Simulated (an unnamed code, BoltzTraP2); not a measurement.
# Carriers in NaCuI2 (invented, alpha-NaFeO2 type), part 2 of 3

Wanted: the gap, valleys, effective masses and constant-relaxation-time transport of NaCuI2 (invented, alpha-NaFeO2 type).

unnamed code; DFT PBE, scalar-relativistic, plane waves, PAW.

So far, gap on the ground-state mesh (eV): step 2 (a first look on a coarse mesh) 1.41; step 3 (relaxing cell and atoms) 1.51.

## 4. Relaxation

Band edges move by tens of meV for each per cent of volume, so cell and ions are relaxed before anything is read from the bands.

File input.yaml:

```yaml
crystal:
  lattice:
    - [2.1484364418, 1.2404001907, 7.175039313]
    - [-2.1484364418, 1.2404001907, 7.175039313]
    - [0.0, -2.4808008833, 7.1750392263]
  atoms:
    - { symbol: Na, position: [1.0, 0.0, 0.0] }
    - { symbol: Cu, position: [0.5, 0.5, 0.5] }
    - { symbol: I, position: [0.2385354839, 0.2385354839, 0.2385354839] }
    - { symbol: I, position: [0.7614645161, 0.7614645161, 0.7614645161] }
kpoints:
  mp_grid: { grid: [9, 9, 9] }
hamiltonian:
  xc: pbe
scf:
  occupations: { method: gaussian, width: 0.02 }
output:
  forces: true
  stress: true
  eigenvalues: true
  write_density: true
  write_potential: true
  elf: true
  volumetric_format: npy
relax:
  adjacent_minimum: "off"
  f_tol: 0.005
  max_steps: 80
  cell: { stress_tol: 0.05 }
```

Command:

```console
$ dft run input.yaml --threads 2 --pin off --max-ram 5120MiB --backend cpu --events-out ev --progress --plain --runs-dir out
```

Numbers of over 12 decimals in the logs are rounded to 6 here.

Output:

```text
[...]
Crystal: 4 atoms, lattice volume = 114.725 Å³
Basis set: ecut = 420 eV, 2243 PW (Γ), FFT grids on a1−a2, a2, −a2+a3, exchange–correlation on 60×108×60 points (8 copies of the dense FFT grid, shifted against one another)
Bands: 38, of which v1, the nominal top of the filled ones, is band 31 counted from 1 (30 counted from 0)
Symmetry: 12 space group operations
[...]
k-points: 85 of 729
[...]
SCF iter   1: F=—  HF=-23139.603797 eV  |F-HF|=—  |Δ(HF+E_count)|=         —  Δρ=1.20e-3  dr2=4.34e-3  ethr=1.77e-3  ⟨swp⟩=8.0  Hψ=14700  notcnv=0  defer=3
[...]
SCF iter   8: F=-23139.602607 eV  HF=-23139.602607 eV  |F-HF|=1.99e-8  |Δ(HF+E_count)|=   4.61e-8  Δρ=4.33e-6  dr2=2.71e-8  ethr=1.61e-10  ⟨swp⟩=9.2  Hψ=19251  notcnv=0
SCF 1 converged in 8 iterations: F = -23139.602607 eV  dr2 = 2.71e-8
[...]
relax step   1: F+E_penalty+E_count = -23139.60260737 eV  Δ(F+E_penalty+E_count) = +0.000e0 eV  max|allowed force component| = 8.968e-3 eV/Å  Δτ_max = 0.0000 Å  P = -0.004 GPa  Ω = 114.725 Å³  (8 SCF iters, dr2 threshold 1.00e-7 eV, accepted)
Crystal: 4 atoms, lattice volume = 114.701 Å³
Basis set: ecut = 420 eV, 2233 PW (Γ), FFT grids on a1−a2, a2, −a2+a3, exchange–correlation on 60×108×60 points (8 copies of the dense FFT grid, shifted against one another)
[...]
SCF iter   6: F=-23139.602962 eV  HF=-23139.602962 eV  |F-HF|=2.06e-8  |Δ(HF+E_count)|=   4.37e-8  Δρ=4.61e-6  dr2=2.54e-8  ethr=8.19e-11  ⟨swp⟩=10.7  Hψ=22644  notcnv=0
SCF 2 converged in 6 iterations: F = -23139.602962 eV  dr2 = 2.54e-8
relax step   2: F+E_penalty+E_count = -23139.60296179 eV  Δ(F+E_penalty+E_count) = -3.544e-4 eV  max|allowed force component| = 1.568e-2 eV/Å  Δτ_max = 0.0039 Å  P = -0.018 GPa  Ω = 114.701 Å³  energy of the carried Pulay correction = +4.295e-6 eV  (6 SCF iters, dr2 threshold 5.08e-8 eV, accepted)
Crystal: 4 atoms, lattice volume = 114.661 Å³
[...]
SCF iter   6: F=-23139.603059 eV  HF=-23139.603059 eV  |F-HF|=5.11e-9  |Δ(HF+E_count)|=   9.44e-9  Δρ=2.20e-6  dr2=6.77e-9  ethr=2.48e-11  ⟨swp⟩=8.5  Hψ=18487  notcnv=0
SCF 3 converged in 6 iterations: F = -23139.603059 eV  dr2 = 6.77e-9
relax step   3: F+E_penalty+E_count = -23139.60305860 eV  Δ(F+E_penalty+E_count) = -9.681e-5 eV  max|allowed force component| = 5.944e-3 eV/Å  Δτ_max = 0.0024 Å  P = +0.000 GPa  Ω = 114.661 Å³  energy of the carried Pulay correction = +1.147e-5 eV  (6 SCF iters, dr2 threshold 1.54e-8 eV, accepted)
[...]
relax step   4: F+E_penalty+E_count = -23139.60306917 eV  Δ(F+E_penalty+E_count) = -1.057e-5 eV  max|allowed force component| = 4.183e-4 eV/Å  Δτ_max = 0.0014 Å  P = +0.003 GPa  Ω = 114.676 Å³  energy of the carried Pulay correction = +8.793e-6 eV  (6 SCF iters, dr2 threshold 2.21e-9 eV, accepted)
[...]
SCF iter   1: F=—  HF=-23139.602907 eV  |F-HF|=—  |Δ(HF+E_count)|=         —  Δρ=7.28e-5  dr2=1.42e-7  ethr=2.61e-7  ⟨swp⟩=3.4  Hψ=22843  notcnv=0
eigensolver tolerance schedule: the retry pair's looser diagonalisation over-reported the residual by 1134.42 of it (diagonalisation noise at 0.11 of the residual, at the tolerance the schedule requests for it); recorded, not acted on — ethr = c·dr2/N_el stays at c = 1.0e-1
[...]
SCF iter   2: F=—  HF=-23139.603017 eV  |F-HF|=—  |Δ(HF+E_count)|=   1.10e-4  Δρ=3.72e-5  dr2=5.23e-8  ethr=2.30e-10  ⟨swp⟩=3.0  Hψ=6237  notcnv=0
[...]
SCF iter   6: F=-23139.603059 eV  HF=-23139.603059 eV  |F-HF|=1.09e-11  |Δ(HF+E_count)|=  3.67e-10  Δρ=5.40e-8  dr2=8.54e-12  ethr=1.00e-12  ⟨swp⟩=6.0  Hψ=14128  notcnv=0
SCF 5 converged in 6 iterations: F = -23139.603059 eV  dr2 = 8.54e-12
relax step   5: F+E_penalty+E_count = -23139.60305926 eV  Δ(F+E_penalty+E_count) = +9.902e-6 eV  max|allowed force component| = 4.063e-4 eV/Å  Δτ_max = 0.0000 Å  P = +0.003 GPa  Ω = 114.676 Å³  stress off target by 3.34e-3 GPa  SCF on the basis re-selected at this cell (its energy is not comparable with the rows above)  (6 SCF iters)
[...]
SCF converged after 6 iterations
Free energy (F): -23139.603059 eV
[...]
Internal energy: -23139.603059 eV  (E = F + TS)
E sigma→0 (E₀):  -23139.603059 eV
Fermi energy:    7.600300 eV
[...]
--- Forces (eV/Å), atoms counted from 1 ---
  atom   1  Na    -0.00000000     0.00000000     0.00000000
  atom   2  Cu     0.00000000    -0.00000000    -0.00000000
  atom   3  I     -0.00000000     0.00000000    -0.00040628
  atom   4  I      0.00000000    -0.00000000     0.00040628
  max |Σ_I F_I| component: 1.08e-19 eV/Å
--- Stress (GPa, compression-positive) ---
        0.002112       0.000000      -0.000000
        0.000000       0.002112      -0.000000
       -0.000000      -0.000000       0.003337
  P = ⅓ Tr σ = 0.0025 GPa (0.025 kbar)
--- Band table (eV; the first three rows and the last of 85) ---
  k-point 0: bands = [... 27 lower, 5.7825, 5.8885, 6.7796, 6.7796, 8.3725, 10.2574, 12.1674, 12.1674, ... 3 higher]
  k-point 1: bands = [... 27 lower, 5.8870, 5.9490, 6.5823, 6.7363, 8.9283, 10.6933, 11.3609, 12.4254, ... 3 higher]
  k-point 2: bands = [... 27 lower, 5.9503, 5.9866, 6.4047, 6.6729, 9.6826, 10.5127, 11.8844, 12.8220, ... 3 higher]
  k-point 84: bands = [... 27 lower, 5.8736, 6.0121, 6.5919, 6.7931, 9.9165, 10.7586, 11.7633, 12.0408, ... 3 higher]
--- Relaxed structure (4 steps of the walk, 4 accepted, 1 SCFs on fresh bases) ---
[...]
cell:  # Å, volume = 114.6764 Å³
    - [2.142093, 1.236738, 7.214503]
    - [-2.142093, 1.236738, 7.214503]
    - [0, -2.473477, 7.214503]
  atoms:
    - { symbol: Na, position: [1.0, 5.551115123125783e-17, 5.551115123125783e-17] }
    - { symbol: Cu, position: [0.5, 0.5, 0.5] }
    - { symbol: I, position: [0.238539, 0.238539, 0.238539] }
    - { symbol: I, position: [0.761461, 0.761461, 0.761461] }
```

Run time: 57 s. Hardware: 2 threads of Intel Xeon Platinum 8488C (Sapphire Rapids), shared host; peak memory 0.68 GiB.

Relaxation path:

```csv
step,energy less that of the first step (eV),largest force component (eV/Å),pressure (GPa),volume (Å³)
1,0.0000,0.0090,0.00,114.73
2,-0.0004,0.0157,-0.02,114.70
3,-0.0005,0.0059,0.00,114.66
4,-0.0005,0.0004,0.00,114.68
5*,-0.0005,0.0004,0.00,114.68
```

Relaxation steps marked * repeat the geometry before them on a plane-wave basis chosen anew for their cell, so energy and pressure can jump there.

The run keeps the 12 symmetry operations that it works with, so distortions that break them were not tested.

| conventional cell, symmetrised | before | after | change |
| --- | --- | --- | --- |
| a (Å) | 4.297 | 4.284 | -0.3 % |
| b (Å) | 4.297 | 4.284 | -0.3 % |
| c (Å) | 21.525 | 21.644 | +0.6 % |
| volume (Å³/atom) | 28.68 | 28.67 | -0.0 % |

This step gave:

```yaml
free_energy: -23139.6031 eV
pressure: 0.002520 GPa
energy_per_atom: -5784.9008 eV
volume_per_atom: 28.67 Å³
vbm_k: 0.4444, 0.4444, 0.4444
cbm_k: 0, 0, 0
gap_on_the_ground_state_mesh: 1.545 eV
direct_gap_on_the_ground_state_mesh: 1.593 eV
```

ELF in the ac plane of the conventional cell at fractional y = 0.333, with atoms of Na and Cu and I within 0.2 Å of it. It is the smooth field of the valence electrons, not physical close to the nuclei.

Ten even steps from '0' (0.02) to '9' (0.73), each cell a mean:
```
22222100000001
89998631000126
89998631111125
23332112575211
34443212354212
89999631111136
78998631000025
11111000000000
10001367888864
72016998666899
62125897544689
21111357888763
33333210010012
89998741000136
89998630000025
12221015656510
23432103555410
89998630000036
78888631000135
22222111122111
21112478888875
72126997444689
62015999877999
00000246777642
```
Columns run along a (4.3 Å), rows up along c (21.6 Å), edges of the conventional cell, whose origin can differ from the input's. Atoms in or near the plane, at fractional coordinates: Na at (0.67, 0.33), Cu at (0.67, 0.83), I at (0.67, 0.57), I at (0.67, 0.09).

Valence density in the ac plane of the conventional cell at fractional y = 0.333, with atoms of Na and Cu and I within 0.2 Å of it. It is the smooth field of the valence electrons, not physical close to the nuclei.

Values in e/Å³, 24 rows by 14 columns, each cell a mean:
```
 0  0  0  0  0  0  0  0  0  0  0  0  0  0
 0  0  0  0  0  0  0  0  0  0  0  0  0  0
 0  0  0  0  0  0  0  0  0  0  0  0  0  0
 0  0  0  0  0  0  0  2 12 25 15  3  0  0
 0  0  0  0  0  0  0  1  7 15  9  2  0  0
 0  0  0  0  0  0  0  0  0  0  0  0  0  0
 0  0  0  0  0  0  0  0  0  0  0  0  0  0
 0  0  0  0  0  0  0  0  0  0  0  0  0  0
 0  0  0  0  0  0  0  0  0  0  0  0  0  0
 0  0  0  0  0  0  0  1  4  6  4  2  1  0
 0  0  0  0  0  0  1  2  8 12  9  3  1  0
 0  0  0  0  0  0  0  0  0  0  0  0  0  0
 0  0  0  0  0  0  0  0  0  0  0  0  0  0
 0  0  0  0  0  0  0  0  0  0  0  0  0  0
 0  0  0  0  0  0  0  0  0  0  0  0  0  0
 0  0  0  0  0  0  0  1  5 10  7  2  0  0
 0  0  0  0  0  0  0  1  3  6  4  1  0  0
 0  0  0  0  0  0  0  0  0  0  0  0  0  0
 0  0  0  0  0  0  0  0  0  0  0  0  0  0
 0  0  0  0  0  0  0  0  0  0  0  0  0  0
 0  0  0  0  0  0  0  0  1  1  1  0  0  0
 0  0  0  0  0  0  1  3  9 14 11  4  1  0
 0  0  0  0  0  0  0  1  2  3  2  1  0  0
 0  0  0  0  0  0  0  0  0  0  0  0  0  0
```
Columns run along a (4.3 Å), rows up along c (21.6 Å), edges of the conventional cell, whose origin can differ from the input's. Atoms in or near the plane, at fractional coordinates: Na at (0.67, 0.33), Cu at (0.67, 0.83), I at (0.67, 0.57), I at (0.67, 0.09).

Electrostatic potential energy in the ac plane of the conventional cell at fractional y = 0.333, with atoms of Na and Cu and I within 0.2 Å of it. With pseudopotentials it is smooth inside the atoms' cores, unlike the true potential.

Ten even steps from '_' (-18 eV) to '@' (11 eV), each cell a mean:
```
@@%%%%%%@@@@@@@@@@@@@@@@@@@@
@@%%%%%%%%@@@@@@@@@@@@@@@@@@
%%%%%%%%%%@@@@@@%%%%%%@@@@@@
@@@@@@@@@@@@##::______..**%%
@@@@@@@@@@@@##--......--##@@
%%%%##%%%%@@@@@@@@@@@@@@@@@@
@@%%%%%%@@@@@@@@@@@@@@@@@@@@
@@%%%%%%@@@@@@@@@@@@@@@@@@@@
@@@@%%@@@@@@@@@@%%%%%%@@@@@@
@@@@@@@@@@%%++--==++==--++%%
@@@@@@@@@@%%==::**%%##----##
@@@@@@@@@@@@%%##******##%%@@
@@%%%%%%@@@@@@@@@@@@@@@@@@@@
%%%%##%%%%@@@@@@@@@@@@@@@@@@
@@@@%%@@@@@@@@@@%%%%%%%%@@@@
@@@@@@@@@@%%##==..__..--##%%
@@@@@@@@@@%%%%++--::::++##%%
@@%%%%%%@@@@@@@@@@@@@@@@@@@@
%%%%##%%%%@@@@@@@@@@@@@@@@@@
@@@@%%%%@@@@@@@@@@@@@@@@@@@@
@@@@@@@@@@@@%%**++==++**##@@
@@@@@@@@@@##--::%%@@%%--::##
@@@@@@@@@@%%**==========**%%
@@%%%%%%@@@@@@@@@@@@@@@@@@@@
```
Columns run along a (4.3 Å; values clipped at the 3rd and 97th percentile), rows up along c (21.6 Å), edges of the conventional cell, whose origin can differ from the input's. Atoms in or near the plane, at fractional coordinates: Na at (0.67, 0.33), Cu at (0.67, 0.83), I at (0.67, 0.57), I at (0.67, 0.09).

## 5. Tighter thresholds

The runs that follow take small differences, which need a base closer to rest than an ordinary relaxation gives.

File input.yaml:

```yaml
crystal:
  lattice:
    - [2.1420934159, 1.2367380421, 7.2145032033]
    - [-2.1420934159, 1.2367380421, 7.2145032033]
    - [0.0, -2.4734765887, 7.2145031168]
  atoms:
    - { symbol: Na, position: [1.0, 0.0, 0.0] }
    - { symbol: Cu, position: [0.5, 0.5, 0.5] }
    - { symbol: I, position: [0.2385389315, 0.2385389315, 0.2385389315] }
    - { symbol: I, position: [0.7614610685, 0.7614610685, 0.7614610685] }
kpoints:
  mp_grid: { grid: [9, 9, 9] }
hamiltonian:
  xc: pbe
scf:
  occupations: { method: fixed }
output:
  forces: true
  stress: true
  eigenvalues: true
relax:
  adjacent_minimum: "off"
  f_tol: 0.001
  max_steps: 60
  cell: { stress_tol: 0.01 }
```

Output:

```text
[...]
Crystal: 4 atoms, lattice volume = 114.676 Å³
Basis set: ecut = 420 eV, 2221 PW (Γ), FFT grids on a1−a3, a2−a3, a3, exchange–correlation on 60×60×108 points (8 copies of the dense FFT grid, shifted against one another)
Bands: 38, of which v1, the nominal top of the filled ones, is band 31 counted from 1 (30 counted from 0)
Symmetry: 12 space group operations
[...]
cell:  # Å, volume = 114.6764 Å³
    - [2.142093, 1.236738, 7.214503]
    - [-2.142093, 1.236738, 7.214503]
    - [0.0, -2.473477, 7.214503]
  atoms:
    - { symbol: Na, position: [1.0, -5.551115123125783e-17, 0.0] }
    - { symbol: Cu, position: [0.500000, 0.500000, 0.500000] }
    - { symbol: I, position: [0.2385389315, 0.2385389315, 0.2385389315] }
    - { symbol: I, position: [0.7614610685, 0.7614610685, 0.761461] }
[key lines of the parts left out:]
SCF converged after 7 iterations
Free energy (F): -23139.603059 eV
Fermi energy:    6.827693 eV
P = ⅓ Tr σ = 0.0025 GPa (0.025 kbar)
```

Wall time 19 s (2 threads); peak memory 0.65 GiB; 38 s of CPU time.

Little changed from the start: no atom moved by 0.005 Å and no cell edge by 0.1 %.

## 6. Bands over the whole zone

A mesh of 18×18×18 points at fixed density shows where the extrema lie and feeds the interpolation.

input.yaml, the sections that differ from step 5:

```yaml
kpoints:
  mp_grid: { grid: [9, 9, 9] }
  band_path:
    path:
      - [[0.0, 0.0, 0.0], [0.5, 0.5, 0.5], [0.81374257, 0.18625743, 0.5]]
      - [[0.5, -0.18625743, 0.18625743], [0.5, 0.0, 0.0], [0.0, 0.0, 0.0], [0.34312872, -0.34312872, 0.0]]
      - [[0.65687128, 0.0, 0.34312872], [0.5, 0.0, 0.5], [0.0, 0.0, 0.0]]
    npoints: 8
scf:
  occupations: { method: gaussian, width: 0.01 }
  n_extra_bands: 10
output:
  eigenvalues: true
  boltztrap: { nscf_kmesh: [18, 18, 18] }
checkpoint:
  read: start.run
  write: ck
  compress: false
  write_wavefunctions: false
  write_every: 100000
# crystal, hamiltonian: as in step 5
# relax: removed
```

Output:

```text
Warning: checkpoint.read: basis.xc_grid differs: saved 2, current 1 (points along each axis for each point of the dense box; where the key is left out runs that use forces, runs that use the stress, dielectric runs by a finite field, finite-displacement phonons, runs of phonons.displacement_patterns under a GGA or a meta-GGA, phonons by method: dfpt, dielectric runs by the response, runs on support functions, runs on [...]
[...]
Crystal: 4 atoms, lattice volume = 114.676 Å³
Basis set: ecut = 420 eV, 2221 PW (Γ), FFT grids on a1−a3, a2−a3, a3
Bands: 41, of which v1, the nominal top of the filled ones, is band 31 counted from 1 (30 counted from 0)
Symmetry: 12 space group operations
[...]
k-points: 85 of 729
[...]
SCF iter   3: F=-23139.603086 eV  HF=-23139.603086 eV  |F-HF|=2.85e-9  |Δ(HF+E_count)|=   6.88e-9  Δρ=1.92e-6  dr2=2.66e-9  ethr=1.91e-11  ⟨swp⟩=1.0  Hψ=9908  notcnv=0
SCF 1 converged in 3 iterations: F = -23139.603086 eV  dr2 = 2.66e-9
[...]
NSCF: frozen V_eff on 59 k-points
[...]
SCF converged after 3 iterations
Free energy (F): -23139.603086 eV
[...]
Internal energy: -23139.603086 eV  (E = F + TS)
E sigma→0 (E₀):  -23139.603086 eV
Fermi energy:    7.600201 eV
[...]
--- Band table (eV; the first three rows and the last of 85) ---
  k-point 0: bands = [... 27 lower, 5.7826, 5.8885, 6.7796, 6.7796, 8.3726, 10.2574, 12.1674, 12.1674, ... 6 higher]
  k-point 1: bands = [... 27 lower, 5.8871, 5.9490, 6.5824, 6.7363, 8.9283, 10.6933, 11.3609, 12.4254, ... 6 higher]
  k-point 2: bands = [... 27 lower, 5.9504, 5.9866, 6.4048, 6.6730, 9.6826, 10.5128, 11.8844, 12.8220, ... 6 higher]
  k-point 84: bands = [... 27 lower, 5.8737, 6.0122, 6.5919, 6.7932, 9.9165, 10.7587, 11.7633, 12.0408, ... 6 higher]
```

The job ended after 53 s (2 threads; peak memory 1.4 GiB).

The electronic bands at the labelled points (eV, zero at the Fermi level of the run; v1 is the highest filled band, c1 the lowest empty one):

```csv
point,v4,v3,v2,v1,c1,c2,c3,c4
Γ,-1.82,-1.71,-0.82,-0.82,0.77,2.66,4.57,4.57
halfway,-1.82,-1.70,-0.80,-0.80,1.41,2.71,4.61,4.66
T,-1.82,-1.69,-0.77,-0.77,2.08,2.73,4.27,4.76
halfway,-1.67,-1.59,-1.22,-1.03,2.16,3.14,4.61,4.78
H2,-1.66,-1.65,-1.18,-1.12,1.86,3.18,4.57,4.83
jump to H0,-1.66,-1.65,-1.18,-1.12,1.86,3.18,4.57,4.83
halfway,-1.69,-1.66,-1.18,-1.11,2.00,3.93,4.21,4.83
L,-1.72,-1.70,-1.13,-0.94,1.48,3.10,4.32,4.64
halfway,-1.65,-1.61,-1.20,-0.94,2.07,2.98,4.41,5.07
Γ,-1.82,-1.71,-0.82,-0.82,0.77,2.66,4.57,4.57
halfway,-1.65,-1.60,-1.23,-0.96,2.29,3.24,4.33,5.32
S0,-1.66,-1.65,-1.19,-1.12,1.87,3.48,4.19,4.86
jump to S2,-1.66,-1.65,-1.19,-1.12,1.87,3.48,4.19,4.86
halfway,-1.70,-1.68,-1.06,-0.97,1.23,3.26,3.92,4.07
F,-1.72,-1.70,-0.89,-0.85,0.72,2.65,3.58,4.60
halfway,-1.66,-1.63,-1.07,-0.90,1.96,2.55,4.42,5.38
Γ,-1.82,-1.71,-0.82,-0.82,0.77,2.66,4.57,4.57
```

On this path the gap is indirect, 1.50 eV, with the valence top at T and the conduction bottom at F. The least direct gap is 1.57 eV.

## 7. Curvature at the band edges

The curvature is taken from levels at small steps around each extremum, in 13 directions and at two step lengths.

input.yaml, the sections that differ from step 6:

```yaml
kpoints:
  mp_grid: { grid: [9, 9, 9] }
output:
  eigenvalues: true
  eigenstates:
    kpoints:
      - [0.0, -0.5, -0.5]
      - [0.002727398, -0.502727398, -0.5]
      - [0.001574664, -0.498425336, -0.503149328]
      - [0.009185791, -0.490814209, -0.490814209]
      - [0.003042017, -0.500815106, -0.502226911]
      - [0.000815106, -0.503042017, -0.497773089]
      - [0.008423897, -0.495433227, -0.493504665]
      - [-0.004566773, -0.508423897, -0.506495335]
      [... 204 more points cut here ...]
# crystal, hamiltonian, scf, checkpoint: as in step 6
```

Output:

```text
[...]
Crystal: 4 atoms, lattice volume = 114.676 Å³
Basis set: ecut = 420 eV, 2221 PW (Γ), FFT grids on a1−a3, a2−a3, a3
Bands: 41, of which v1, the nominal top of the filled ones, is band 31 counted from 1 (30 counted from 0)
Symmetry: 12 space group operations
[...]
k-points: 85 of 729
[...]
SCF iter   3: F=-23139.603086 eV  HF=-23139.603086 eV  |F-HF|=2.85e-9  |Δ(HF+E_count)|=   6.88e-9  Δρ=1.92e-6  dr2=2.66e-9  ethr=1.91e-11  ⟨swp⟩=1.0  Hψ=9908  notcnv=0
SCF 1 converged in 3 iterations: F = -23139.603086 eV  dr2 = 2.66e-9
[...]
SCF converged after 3 iterations
Free energy (F): -23139.603086 eV
[...]
Internal energy: -23139.603086 eV  (E = F + TS)
E sigma→0 (E₀):  -23139.603086 eV
Fermi energy:    7.600201 eV
[...]
--- Band table (eV; the first three rows and the last of 85) ---
  k-point 0: bands = [... 27 lower, 5.7826, 5.8885, 6.7796, 6.7796, 8.3726, 10.2574, 12.1674, 12.1674, ... 6 higher]
  k-point 1: bands = [... 27 lower, 5.8871, 5.9490, 6.5824, 6.7363, 8.9283, 10.6933, 11.3609, 12.4254, ... 6 higher]
  k-point 2: bands = [... 27 lower, 5.9504, 5.9866, 6.4048, 6.6730, 9.6826, 10.5128, 11.8844, 12.8220, ... 6 higher]
  k-point 84: bands = [... 27 lower, 5.8737, 6.0122, 6.5919, 6.7932, 9.9165, 10.7587, 11.7633, 12.0408, ... 6 higher]
```

It took 26 s on 2 threads; peak memory 0.76 GiB.

This step gave:

| Property | Result |
| --- | --- |
| gap | 1.496 eV |
| least direct gap at the extrema | 1.573 eV |

Principal masses from central differences at 0.008 and 0.03 1/Å; none where several bands meet, where no mass tensor could be fitted or where the gap at the point is too small for a parabola. Band extrema:

| band | point | k1 | k2 | k3 | valleys in the zone | degeneracy | E - E_VBM (eV) | direct gap there (eV) | m1 (m_e) | m2 (m_e) | m3 (m_e) | DOS mass of one valley (m_e) | conductivity mass (m_e) | non-parabolicity (1/eV) |
| --- | --- | --- | --- | --- | --- | --- | --- | --- | --- | --- | --- | --- | --- | --- |
| conduction | F | 0 | -0.5 | -0.5 | 3 | 1 | 1.496 | 1.573 | 0.319 | 0.38 | 0.596 | 0.416 | 0.403 | - |
| conduction | Γ | 0 | 0 | 0 | 1 | 1 | 1.543 | 1.593 | 0.204 | 0.204 | 0.214 | 0.207 | 0.207 | - |
| valence | T | -0.5 | -0.5 | -0.5 | 1 | 2 | 0 | 2.848 | - | - | - | - | - | - |
| valence | F | 0 | -0.5 | -0.5 | 3 | 1 | -0.0762 | 1.573 | 0.584 | 3.08 | 17.2 | 3.14 | 1.43 | - |

Cartesian directions of the cell. Directional masses, by row:

| band | point | branch from the edge | offset from the edge (eV) | m along 100 (m_e) | m along 010 (m_e) | m along 001 (m_e) | m along 110 (m_e) | m along 101 (m_e) | m along 011 (m_e) | m along 111 (m_e) |
| --- | --- | --- | --- | --- | --- | --- | --- | --- | --- | --- |
| conduction | F | 1 | 0 | 0.433 | 0.35 | 0.439 | 0.475 | 0.528 | 0.427 | 0.573 |
| conduction | Γ | 1 | 0 | 0.204 | 0.204 | 0.214 | 0.204 | 0.209 | 0.209 | 0.207 |
| valence | T | 1 | 0 | 3.17 | 3.2 | 6.24 | 3.19 | 4.21 | 4.24 | 3.79 |
| valence | T | 2 | 0 | 0.454 | 0.454 | 6.24 | 0.454 | 0.849 | 0.846 | 0.661 |
| valence | F | 1 | 0 | 2.1 | 0.766 | 3.06 | 5.84 | 2.72 | 1.27 | 5.29 |
| valence | F | 2 | 0.044 | 1.69 | 2.22 | 0.973 | 1.55 | 0.749 | 0.954 | 0.755 |

Band alignment, in eV, zero at the valence-band maximum:

```csv
,energy (eV)
conduction F,1.50
conduction Γ,1.54
valence T,0.00
valence T,0.00
valence F,-0.08
valence F,-0.12
```

The refined gap is 1.496 eV, 48 meV under the value on the ground-state mesh, which misses an extremum. Spin–orbit coupling is left out, and with these heavy atoms it can move the edges and change the masses.

[end of part 2 of 3]

[Launcher and loader lines and one remark on files are left out of these logs.]

[Logs are printed without paths, hosts, clocks, repeated set-up lines and the standing remarks that a program may print on its own settings, such as how far it seeks lower states.]

[Hosts, paths, dates, database ids (printed as entryN), source tags and the programs' standing remarks are cut or masked in the printed files.]
